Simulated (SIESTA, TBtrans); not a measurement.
# Transport through 1 layer of NaF(001) between Nb(100) leads, first of a series, part 4 of 4

How does the conductance change along a series of junctions, the first being 1 layer of NaF(001) between Nb(100) leads? The current runs along the third cell vector; the first and last atoms are layers of the leads.

SIESTA 5.4.2 and TBtrans 5.4.2; PBEsol, numerical atomic orbitals (SZP), PseudoDojo norm-conserving files converted to PSML; Green functions with half-infinite leads (the session's first sound run).

So far, conductance (G₀): step 4 (transmission at zero bias, 15 atoms, case layers 1) 0.192; step 8 (19 atoms, case layers 3) 0.0116; step 10 (20 atoms, case layers 4) 0.00392; step 12 (23 atoms, case layers 5) 0.00160; step 14 (24 atoms, case layers 6) 6.3e-4.

**15. Self-consistent junction, 0 V, 27 atoms, case layers 7**

This step: PBEsol, numerical atomic orbitals (SZP), PseudoDojo norm-conserving files converted to PSML; periodic run of the junction (SIESTA 5.4.2).

System of this step: 7 layers of NaF(001) between Nb(100) leads. The cell holds 27 atoms: 13 Nb, 7 F and 7 Na. Cell: a = 3.320 Å, b = 3.320 Å, c = 38.720 Å, α = 90.0°, β = 90.0°, γ = 90.0°. Regions: left electrode layer, 4 atoms (4 Nb); scattering region, 19 atoms (5 Nb, 7 F and 7 Na); right electrode layer, 4 atoms (4 Nb). The structure's axis is c.

Changed here: layers 7.

DEV.fdf

```
SystemLabel DEV
NumberOfAtoms 27
NumberOfSpecies 3
%block ChemicalSpeciesLabel
  1 41 Nb
  2 9 F
  3 11 Na
%endblock ChemicalSpeciesLabel
LatticeConstant 1.0 Ang
%block LatticeVectors
  3.320000 0.000000 0.000000
  0.000000 3.320000 0.000000
  0.000000 0.000000 38.720000
%endblock LatticeVectors
AtomicCoordinatesFormat Ang
%block AtomicCoordinatesAndAtomicSpecies
  0.000000 0.000000 0.830000 1
  1.660000 1.660000 2.490000 1
  0.000000 0.000000 4.150000 1
  1.660000 1.660000 5.810000 1
  0.000000 0.000000 7.470000 1
  1.660000 1.660000 9.130000 1
  1.660000 1.660000 11.630000 2
  0.000000 0.000000 11.630000 3
  0.000000 0.000000 13.930000 2
  1.660000 1.660000 13.930000 3
  1.660000 1.660000 16.230000 2
  0.000000 0.000000 16.230000 3
  0.000000 0.000000 18.530000 2
  1.660000 1.660000 18.530000 3
  1.660000 1.660000 20.830000 2
  0.000000 0.000000 20.830000 3
  0.000000 0.000000 23.130000 2
  1.660000 1.660000 23.130000 3
  1.660000 1.660000 25.430000 2
  0.000000 0.000000 25.430000 3
  1.660000 1.660000 27.930000 1
  0.000000 0.000000 29.590000 1
  1.660000 1.660000 31.250000 1
  0.000000 0.000000 32.910000 1
  1.660000 1.660000 34.570000 1
  0.000000 0.000000 36.230000 1
  1.660000 1.660000 37.890000 1
%endblock AtomicCoordinatesAndAtomicSpecies
XC.Functional GGA
XC.Authors PBEsol
PAO.BasisSize SZP
PAO.EnergyShift 0.01 Ry
PAO.SplitNorm 0.15
Mesh.Cutoff 300 Ry
ElectronicTemperature 300 K
Spin non-polarized
MaxSCFIterations 200
SCF.MustConverge true
SCF.DM.Tolerance 0.0001
SCF.H.Tolerance 0.001 eV
SCF.Mixer.Method Pulay
SCF.Mixer.Weight 0.05
SCF.Mixer.History 10
WriteMullikenPop 1
%block kgrid.MonkhorstPack
  8 0 0 0.0
  0 8 0 0.0
  0 0 2 0.0
%endblock kgrid.MonkhorstPack
%block TS.Elecs
  Left
  Right
%endblock TS.Elecs
%block TS.Elec.Left
  HS ELEC.TSHS
  DM-init bulk
  chemical-potential Left
  semi-inf-direction -A3
  electrode-position 1
  bulk true
  Eta 0.0001 eV
  Out-of-core true
  tbt.Out-of-core false
%endblock TS.Elec.Left
%block TS.Elec.Right
  HS ELEC.TSHS
  DM-init bulk
  chemical-potential Right
  semi-inf-direction +A3
  electrode-position end -1
  bulk true
  Eta 0.0001 eV
  Out-of-core true
  tbt.Out-of-core false
%endblock TS.Elec.Right
%block TS.ChemPots
  Left
  Right
%endblock TS.ChemPots
%block TS.ChemPot.Left
  mu V/2
  contour.eq
    begin
      C-Left
      T-Left
    end
%endblock TS.ChemPot.Left
%block TS.Contour.C-Left
  part circle
  from -80.0 eV + V/2 to -10 kT + V/2
  points 40
  method g-legendre
%endblock TS.Contour.C-Left
%block TS.Contour.T-Left
  part tail
  from prev to inf
  points 10
  method g-fermi
%endblock TS.Contour.T-Left
%block TS.ChemPot.Right
  mu -V/2
  contour.eq
    begin
      C-Right
      T-Right
    end
%endblock TS.ChemPot.Right
%block TS.Contour.C-Right
  part circle
  from -80.0 eV - V/2 to -10 kT - V/2
  points 40
  method g-legendre
%endblock TS.Contour.C-Right
%block TS.Contour.T-Right
  part tail
  from prev to inf
  points 10
  method g-fermi
%endblock TS.Contour.T-Right
TS.Elecs.Neglect.Principal true
TS.Contours.Eq.Pole 2.5 eV
%block TS.Contours.nEq
  neq
%endblock TS.Contours.nEq
%block TS.Contour.nEq.neq
  part line
  from -|V|/2 - 5 kT to |V|/2 + 5 kT
  delta 0.02 eV
  method mid-rule
%endblock TS.Contour.nEq.neq
Diag.ParallelOverK true
SaveElectrostaticPotential true
DM.UseSaveDM true
SolutionMethod diagon
TS.HS.Save true
```

Launch:

```
$ OMP_NUM_THREADS=1 mpirun -n 4 siesta DEV.fdf > s6.scf0.out
```

The log of the run:

```text
[...]
initatomlists: Number of atoms, orbitals, and projectors:     27   288   381
siesta: k-grid: Number of k-points = 77
Attempting to read DM from file... Failed...
InitMesh: MESH = 36 x 36 x 432 = 559872
[...]
iscf     Eharris(eV)        E_KS(eV)     FreeEng(eV)     dDmax    Ef(eV) dHmax(eV)
[...]
scf:   33   -35386.733122   -35386.733121   -35386.788635  0.000020 -3.846596  0.002684
   scf:   34   -35386.733118   -35386.733120   -35386.788635  0.000031 -3.846591  0.003042
   scf:   35   -35386.733120   -35386.733120   -35386.788635  0.000027 -3.846595  0.001473
   scf:   36   -35386.733115   -35386.733118   -35386.788635  0.000055 -3.846585  0.000611
[...]
SCF Convergence by DM+H criterion
max |DM_out - DM_in|         :     0.0000549331
max |H_out - H_in|      (eV) :     0.0006108844
SCF cycle converged after 36 iterations
siesta:         Total =  -35386.733118
siesta:         Fermi =      -3.846585
Job completed
```

Run time: 1.8 min. Hardware: 4 MPI ranks of Arm Neoverse V2, shared host; peak memory 1.1 GiB.

Counted from each run's Fermi level, the end layer's on-site energies lie 0.0045 eV from those of the bulk electrode, a small step on average. The largest force on an atom between the electrode layers is 1.2 eV/Å, so this geometry lies well off its minimum at this level.

**16. Transmission at zero bias, 27 atoms, case layers 7**

This step: PBEsol, numerical atomic orbitals (SZP), PseudoDojo norm-conserving files converted to PSML; Hamiltonian of the periodic cell between leads' self-energies (TBtrans 5.4.2).

TBT.fdf

```
TS.Voltage 0 eV
TBT.HS DEV.TSHS
%block TBT.k
  16 0 0 0.0
  0 16 0 0.0
  0 0 1 0.0
%endblock TBT.k
%block TBT.Contour.line
  from -1.02 eV to 1.02 eV
  delta 0.04 eV
  method mid-rule
%endblock TBT.Contour.line
TBT.T.Bulk true
TBT.DOS.Gf true
TBT.T.Eig 0
TBT.Elecs.Eta 0.0001 eV
%include DEV.fdf
```

Launch:

```
$ OMP_NUM_THREADS=1 mpirun -n 4 tbtrans TBT.fdf > s6.tbt0.out
```

The log of the run:

```text
[set-up: chosen lines alone; mixer, timer, moment and ruler lines and repeats of a warning are left out throughout]
                           *  WELCOME TO TBtrans  *
reinit: Reading from file TBT.fdf
reinit: System Label: DEV
tbt: Number of transport k-points = 130
tbt: Electronic temperature (reference)             =  300.0000 K
tbt: No applied bias
tbt:           >> Electrodes <<
tbt: >> Left
tbt:   Chemical shift                               =    0.000000 eV
tbt:   Electronic temperature                       =  300.000000 K
[...]
tbt:   Chemical shift                               =    0.000000 eV
tbt:   Electronic temperature                       =  300.000000 K
tbt:   Electrode self-energy imaginary Eta          =  0.1000E-03 eV
ts:              >> TBtrans contour <<
 Left principal cell is perfect!
 Right principal cell is perfect!
Region (19): [A]-device
  [ 5 -- 23 ]
  [ 1 -- 4 ]
  [ 24 -- 27 ]
  [ 20 -- 23 ]
Region (4): [TRI] device region
tbt: [memory] sum of electrode and sparse: 5.746 MB
tbt: Estimated file size of DEV.TBT.nc: 7.369 MB
[...]
Currents (ensure entire Fermi function window):
Left -> Right, V [V] / I [A]:  0.00000     V /  0.00000     A
Left -> Right, V [V] / P [W]:  0.00000     V /  0.00000     W
```

The job ended after 33 s (4 MPI ranks; peak memory 0.24 GiB).

One spin. The transmission by energy, zero at the Fermi level:

```csv
energy (eV),transmission
-1.000,3.0e-6
-0.920,3.2e-6
-0.800,5.6e-6
-0.720,5.1e-6
-0.600,1.4e-5
-0.520,4.9e-6
-0.440,2.4e-6
-0.320,6.4e-6
-0.240,6.4e-6
-0.160,4.1e-5
-0.040,5.0e-5
0.000,1.5e-4
0.040,3.3e-4
0.160,0.00708
0.240,0.0146
0.320,0.00878
0.440,0.0385
0.480,0.0409
0.520,0.0342
0.600,0.0401
0.720,0.0357
0.800,0.0425
0.920,0.0584
1.000,0.0768
```

The conductance is 3.0e-4 G0, 0.0016 times that of the case layers 1. That is a thermal mean; T at the Fermi level itself gives 1.5e-4 G0. The thermopower is negative, since T(E) rises through the Fermi level. Per area that is a resistance of 4.77 Ω µm².

**17. Comparing the runs**

The runs compared:

| case | conductance (G₀) |
| --- | --- |
| layers 1 | 0.1916 |
| layers 2 | 0.02635 |
| layers 3 | 0.01157 |
| layers 4 | 0.003916 |
| layers 5 | 0.001601 |
| layers 6 | 6.31e-4 |
| layers 7 | 2.98e-4 |

The runs together. Transmission against energy, zero at the Fermi level:

```csv
energy (eV),layers 1,layers 2,layers 3,layers 5,layers 6,layers 7
-1.000,0.0688,6.8e-4,2.1e-4,3.1e-6,1.0e-5,3.0e-6
-0.920,0.0740,0.00125,5.7e-4,6.1e-6,1.5e-5,3.2e-6
-0.800,0.0771,0.00124,3.5e-4,6.8e-6,1.1e-5,5.6e-6
-0.680,0.105,0.00360,5.4e-4,1.4e-5,2.1e-5,4.8e-6
-0.600,0.101,0.0127,8.8e-4,3.3e-5,1.8e-5,1.4e-5
-0.520,0.0773,0.00285,4.3e-4,1.4e-5,6.2e-6,4.9e-6
-0.400,0.125,0.00730,0.00120,3.4e-5,1.1e-5,8.0e-6
-0.280,0.146,0.00689,0.00125,5.1e-5,1.3e-5,6.5e-6
-0.200,0.146,0.00884,0.00182,5.1e-5,1.5e-5,7.1e-6
-0.120,0.169,0.0189,0.00538,3.3e-4,9.6e-5,3.0e-5
0.000,0.194,0.0268,0.0111,0.00107,3.5e-4,1.5e-4
0.120,0.305,0.0298,0.0279,0.0197,0.0123,0.00474
0.200,0.240,0.0216,0.0168,0.0158,0.0143,0.0146
0.280,0.187,0.0183,0.0196,0.0117,0.0130,0.0117
0.400,0.123,0.00518,0.0165,0.00718,0.0137,0.0117
0.480,0.160,0.0592,0.0506,0.0463,0.0442,0.0409
0.520,0.135,0.0573,0.0496,0.0432,0.0404,0.0342
0.600,0.116,0.0483,0.0440,0.0474,0.0450,0.0401
0.680,0.0953,0.0513,0.0480,0.0424,0.0352,0.0333
0.800,0.101,0.0537,0.0431,0.0412,0.0402,0.0425
0.920,0.100,0.0511,0.0692,0.0667,0.0563,0.0584
1.000,0.109,0.0690,0.0981,0.0735,0.0706,0.0768
```

**18. The series**

This step: conductance over a series of junctions (SIESTA post-processed).

The members are gathered to read the trend.

Table of conductance by layers:

| layers | conductance (G0 = 2e²/h, a cell) |
| --- | --- |
| 1.00 | 0.192 |
| 2.00 | 0.0263 |
| 3.00 | 0.0116 |
| 4.00 | 0.00392 |
| 5.00 | 0.00160 |
| 6.00 | 6.3e-4 |
| 7.00 | 3.0e-4 |

**19. Results**

```yaml
conductance_layers_1: 0.192 G₀
conductance_layers_7: 3.0e-4 G₀
```

What this shows: The conductance goes from 0.192 to 3.0e-4 G0 as the number of layers goes from 1 to 7, falling at every step. Past the first member it decays as exp(−βx) with β = 0.915 per layer. By hand from the second and last members: ln(0.0263 / 3.0e-4) / (7 − 2) = 0.896. In the case layers 1 the junction passes 6.9 % of what the lead's channels allow. The geometry stands as built, unrelaxed; at zero bias the first case bears forces up to 1.3 eV/Å on atoms away from the electrode layers. In the case layers 1 T(E) doesn't run one way near the Fermi level; it lies from 0.17 to 0.26 within 0.08 eV. The transverse mesh and the energy step were not refined, so the conductance is not shown to be converged. The barrier is strained to the lead's lattice, with one termination and registry; semilocal functionals give it too small a gap. Of the session's 22 records, 6 are not shown: repeated electrode runs and relaxations, cycles of the same form as earlier ones, some side tests of settings, or summaries that rest on unsound runs.

[Logs are printed without paths, hosts, clocks, repeated set-up lines and the standing remarks that a program may print on its own settings, such as how far it seeks lower states.]

[Hosts, paths, dates, database ids (printed as entryN), source tags and the programs' standing remarks are cut or masked in the printed files.]

[The hand estimate by Mott's formula is printed only where it lies within 25 % of the full integral.]
